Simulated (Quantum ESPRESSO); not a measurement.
# In3GaP4 (ordered alloy, x = 0.25, cubic ordering, run in its primitive cell, cell built by hand): band edges, effective masses and transport, part 4 of 7

Aim: where do the bands of In3GaP4 (ordered alloy, x = 0.25, cubic ordering, run in its primitive cell, cell built by hand) have their extrema, how heavy are electrons and holes, and what Seebeck coefficient follows?

Quantum ESPRESSO 7.5; DFT PBEsol, scalar-relativistic, plane waves, GBRV ultrasoft pseudopotentials.

So far, gap on the ground-state mesh (eV): step 2 (a first look on a coarse mesh) 0.708; step 3 (relaxing cell and atoms, occupations fixed, SCF threshold …) 0.794. The relaxed cell has a = 5.752 Å (conventional setting).

The structure was built from a prototype and need not be the compound's stable phase.

### 5. Band mesh and path

A mesh of 10×10×10 points at fixed density shows where the extrema lie and feeds the interpolation.

nscf.in reads:

```
&control
  verbosity = 'high'
   calculation = 'nscf'
   prefix = 'x'
   outdir = './tmp'
   pseudo_dir = './pseudo'
/
&system
  nbnd = 53
   ibrav = 0
   nat = 8
   ntyp = 3
   ecutwfc = 45.0
   ecutrho = 270.0
   occupations = 'fixed'
/
&electrons
  diago_full_acc = .true.
  diago_thr_init = 1.0d-9
   conv_thr = 1.0d-12
   mixing_beta = 0.7
   electron_maxstep = 100
/
ATOMIC_SPECIES
 Ga     69.7230  Ga.upf
 In    114.8180  In.upf
 P      30.9738  P.upf
CELL_PARAMETERS angstrom
     5.752143193    0.000000000    0.000000000
     0.000000000    5.752143193    0.000000000
     0.000000000    0.000000000    5.752143193
ATOMIC_POSITIONS crystal
 Ga     0.000000000   0.000000000   0.000000000
 In     0.000000000   0.500000000   0.500000000
 In     0.500000000   0.000000000   0.500000000
 In     0.500000000   0.500000000   0.000000000
 P      0.239053456   0.239053456   0.239053456
 P      0.239053456   0.760946544   0.760946544
 P      0.760946544   0.239053456   0.760946544
 P      0.760946544   0.760946544   0.239053456
K_POINTS automatic
 10 10 10 0 0 0
```

Launch:

```bash
$ OMP_NUM_THREADS=1 mpirun -n 4 pw.x -nk 4 -in nscf.in > nscf.out
```

The log of the run:

```text
[banner, memory and clock lines left out]
Program PWSCF v.7.5

     Atomic positions and unit cell read from directory:
     ./tmp/x.save/

     Message from routine setup:
     using ibrav=0 with symmetry is DISCOURAGED, use correct ibrav instead

     G-vector sticks info

     bravais-lattice index     =            0
     lattice parameter (alat)  =      10.8700  a.u.
     unit-cell volume          =    1284.3567 (a.u.)^3
     number of atoms/cell      =            8
     number of atomic types    =            3
     number of electrons       =        78.00
     number of Kohn-Sham states=           53
     kinetic-energy cutoff     =      45.0000  Ry
     charge density cutoff     =     270.0000  Ry
     Exchange-correlation= SLA  PW   PSX  PSC
                           (   1   4  10   8   0   0   0)

     celldm(1)=  10.869975  celldm(2)=   0.000000  celldm(3)=   0.000000
     celldm(4)=   0.000000  celldm(5)=   0.000000  celldm(6)=   0.000000

     crystal axes: (cart. coord. in units of alat)
               a(1) = (   1.000000   0.000000   0.000000 )
               a(2) = (   0.000000   1.000000   0.000000 )
               a(3) = (   0.000000   0.000000   1.000000 )

     reciprocal axes: (cart. coord. in units 2 pi/alat)
               b(1) = (  1.000000  0.000000  0.000000 )
               b(2) = (  0.000000  1.000000  0.000000 )
               b(3) = (  0.000000  0.000000  1.000000 )

     PseudoPot. # 1 for Ga read from file:
     ./pseudo/Ga.upf
     Pseudo is Ultrasoft + core correction, Zval = 19.0
     Using radial grid of  871 points,  6 beta functions with:
                l(1) =   0
                l(2) =   0
                l(3) =   1
                l(4) =   1
                l(5) =   2
                l(6) =   2
     Q(r) pseudized with  8 coefficients,  rinner =    1.250   1.250   1.250
                                                       1.250   1.250

     PseudoPot. # 2 for In read from file:
     ./pseudo/In.upf
     Pseudo is Ultrasoft + core correction, Zval = 13.0
     Using radial grid of  889 points,  6 beta functions with:
                l(1) =   0
                l(2) =   0
                l(3) =   1
                l(4) =   1
                l(5) =   2
                l(6) =   2
     Q(r) pseudized with  6 coefficients,  rinner =    1.400   1.400   1.400
                                                       1.400   1.400

     PseudoPot. # 3 for P  read from file:
     ./pseudo/P.upf
     Pseudo is Ultrasoft + core correction, Zval =  5.0
     Using radial grid of  903 points,  6 beta functions with:
                l(1) =   0
                l(2) =   0
                l(3) =   1
                l(4) =   1
                l(5) =   2
                l(6) =   2
     Q(r) pseudized with  8 coefficients,  rinner =    1.300   1.300   1.300
                                                       1.300   1.300

     atomic species   valence    mass     pseudopotential
     Ga               19.00    69.72300     Ga( 1.00)
     In               13.00   114.81800     In( 1.00)
     P                 5.00    30.97380     P ( 1.00)

     24 Sym. Ops. (no inversion) found

   Cartesian axes

     site n.     atom                  positions (alat units)
         1        Ga     tau(   1) = (   0.0000000   0.0000000   0.0000000  )
         2        In     tau(   2) = (   0.0000000   0.5000000   0.5000000  )
         3        In     tau(   3) = (   0.5000000   0.0000000   0.5000000  )
         4        In     tau(   4) = (   0.5000000   0.5000000   0.0000000  )
         5        P      tau(   5) = (   0.2390535   0.2390535   0.2390535  )
         6        P      tau(   6) = (   0.2390535   0.7609465   0.7609465  )
         7        P      tau(   7) = (   0.7609465   0.2390535   0.7609465  )
         8        P      tau(   8) = (   0.7609465   0.7609465   0.2390535  )

   Crystallographic axes

     site n.     atom                  positions (cryst. coord.)
         1        Ga     tau(   1) = (  0.0000000  0.0000000  0.0000000  )
         2        In     tau(   2) = (  0.0000000  0.5000000  0.5000000  )
         3        In     tau(   3) = (  0.5000000  0.0000000  0.5000000  )
         4        In     tau(   4) = (  0.5000000  0.5000000  0.0000000  )
         5        P      tau(   5) = (  0.2390535  0.2390535  0.2390535  )
         6        P      tau(   6) = (  0.2390535  0.7609465  0.7609465  )
         7        P      tau(   7) = (  0.7609465  0.2390535  0.7609465  )
         8        P      tau(   8) = (  0.7609465  0.7609465  0.2390535  )

     number of k points=    56
                       cart. coord. in units 2pi/alat
        k(    1) = (   0.0000000   0.0000000   0.0000000), wk =   0.0020000
        k(    2) = (   0.0000000   0.0000000   0.1000000), wk =   0.0120000
        k(    3) = (   0.0000000   0.0000000   0.2000000), wk =   0.0120000
        k(    4) = (   0.0000000   0.0000000   0.3000000), wk =   0.0120000
        k(    5) = (   0.0000000   0.0000000   0.4000000), wk =   0.0120000
        k(    6) = (   0.0000000   0.0000000  -0.5000000), wk =   0.0060000
        [...]

                       cryst. coord.
        k(    1) = (   0.0000000   0.0000000   0.0000000), wk =   0.0020000
        k(    2) = (   0.0000000   0.0000000   0.1000000), wk =   0.0120000
        k(    3) = (   0.0000000   0.0000000   0.2000000), wk =   0.0120000
        k(    4) = (   0.0000000   0.0000000   0.3000000), wk =   0.0120000
        k(    5) = (   0.0000000   0.0000000   0.4000000), wk =   0.0120000
        k(    6) = (   0.0000000   0.0000000  -0.5000000), wk =   0.0060000
        [...]

     Dense  grid:    96177 G-vectors     FFT dimensions: (  60,  60,  60)

     Smooth grid:    52299 G-vectors     FFT dimensions: (  48,  48,  48)

     Dynamical RAM for                 wfc:       5.29 MB

     Dynamical RAM for     wfc (w. buffer):       5.29 MB

     Dynamical RAM for           str. fact:       4.40 MB

     Dynamical RAM for           local pot:       0.00 MB

     Dynamical RAM for          nlocal pot:      14.39 MB

     Dynamical RAM for                qrad:       3.96 MB

     Dynamical RAM for          rho,v,vnew:       9.35 MB

     Dynamical RAM for           G-vectors:       5.90 MB

     Dynamical RAM for          h,s,v(r/c):       0.51 MB

     Dynamical RAM for          <psi|beta>:       0.12 MB

     Dynamical RAM for                 psi:      10.59 MB

     Dynamical RAM for                hpsi:      10.59 MB

     Dynamical RAM for                spsi:      10.59 MB

     Dynamical RAM for      wfcinit/wfcrot:      10.65 MB

     Dynamical RAM for           addusdens:      70.81 MB

     The potential is recalculated from file :
     ./tmp/x.save/charge-density

     Starting wfcs are   55 randomized atomic wfcs

     Band Structure Calculation
     Davidson diagonalization with overlap

     Computing kpt #:     1  of    14 on this pool

     Computing kpt #:     2  of    14 on this pool

     Computing kpt #:     3  of    14 on this pool

     Computing kpt #:     4  of    14 on this pool

     Computing kpt #:     5  of    14 on this pool

     Computing kpt #:     6  of    14 on this pool

     Computing kpt #:     7  of    14 on this pool

     Computing kpt #:     8  of    14 on this pool

     Computing kpt #:     9  of    14 on this pool

     Computing kpt #:    10  of    14 on this pool

     Computing kpt #:    11  of    14 on this pool

     Computing kpt #:    12  of    14 on this pool

     Computing kpt #:    13  of    14 on this pool

     Computing kpt #:    14  of    14 on this pool

     ethr =  1.00E-09,  avg # of iterations = 58.1

     End of band structure calculation

          k = 0.0000 0.0000 0.0000 (  6619 PWs)   bands (ev):

   -86.8109 -86.8109 -86.8109  -7.4568  -7.4568  -7.4568  -7.3487  -7.3487
    -7.1640  -7.1640  -7.1640  -6.9976  -6.9976  -6.9976  -6.9591  -6.9261
    -6.9261  -6.9261  -6.9044  -6.9044  -6.8780  -6.8780  -6.8290  -4.6979
    -2.1119  -2.1119  -2.1119   0.5457   1.3047   1.3047   4.5520   4.5520
     4.5520   4.7804   4.7804   4.7804   7.1119   7.1119   7.1119   7.9061
     8.7576   8.7576   8.7576   9.0929   9.0929   9.3892  11.1140  11.1140
    11.1140  15.3854  16.3303  16.3303  16.6620

          k = 0.0000 0.0000 0.1000 (  6567 PWs)   bands (ev):

   -86.8108 -86.8108 -86.8107  -7.4561  -7.4560  -7.4560  -7.3486  -7.3485
    -7.1634  -7.1619  -7.1619  -7.0010  -6.9978  -6.9978  -6.9569  -6.9296
    -6.9296  -6.9264  -6.9040  -6.9022  -6.8794  -6.8779  -6.8304  -4.6578
    -2.2413  -2.1036  -2.1036   0.6131   1.3227   1.4184   4.4856   4.5159
     4.5159   4.6887   4.7793   4.7793   6.6502   7.0190   7.0190   8.3556
     8.7639   8.9190   8.9190   9.1831   9.2706   9.5424  10.9816  11.2592
    11.2592  15.5345  15.8849  16.1176  16.2799

          k = 0.0000 0.0000 0.2000 (  6559 PWs)   bands (ev):

   -86.8108 -86.8108 -86.8108  -7.4542  -7.4540  -7.4540  -7.3483  -7.3480
    -7.1617  -7.1570  -7.1570  -7.0102  -6.9981  -6.9981  -6.9514  -6.9400
    -6.9400  -6.9272  -6.9034  -6.8967  -6.8835  -6.8779  -6.8346  -4.5392
    -2.5597  -2.0818  -2.0818   0.7306   1.3720   1.7697   4.3207   4.3693
[...]
11.6495  15.1079  15.2831  15.3358  15.3358

          k = 0.0000 0.0000 0.3000 (  6551 PWs)   bands (ev):

[...]
4.1806   4.2111   5.0399   5.0399   5.2019   6.4155   6.4155   8.9237
     9.5228   9.8515  10.0557  10.0557  10.2660  10.4274  10.5548  12.1991
    12.1991  14.2795  14.2795  14.3760  14.4565

     [... levels at further points cut ...]
          k =-0.5000-0.5000-0.5000 (  6488 PWs)   bands (ev):

   -86.8105 -86.8105 -86.8105  -7.4477  -7.4477  -7.4477  -7.3479  -7.3479
    -7.1958  -7.1041  -7.1041  -7.1041  -7.0005  -7.0005  -7.0005  -6.9798
    -6.9798  -6.8967  -6.8967  -6.8967  -6.8549  -6.8549  -6.8549  -2.9592
    -2.8094  -2.8094  -2.8094   0.8995   1.1637   1.1637   1.1637   5.8307
     5.8307   5.8307   6.2102   6.2102   6.2102   6.3299   6.3299   8.1548
     8.6598   8.6598   8.6598  11.6360  11.6360  11.7212  11.7212  11.7212
    12.1108  12.1108  12.1108  14.2723  14.2723

     highest occupied, lowest unoccupied level (ev):     7.1119    7.9061

     XML data file, pseudopotentials, collected wavefunctions
```

Elapsed: 2 min, on 4 MPI ranks of Arm Neoverse V2, shared host; peak memory 0.14 GiB.

Numbers from this step:

- gap on the band mesh: 0.7942 eV

(Part 4 of 7 ends here.)

[Launcher and loader lines and one remark on files are left out of these logs.]

[Logs are printed without paths, hosts, clocks, repeated set-up lines and the standing remarks that a program may print on its own settings, such as how far it seeks lower states.]

[Hosts, paths, dates, database ids (printed as entryN), source tags and the programs' standing remarks are cut or masked in the printed files.]
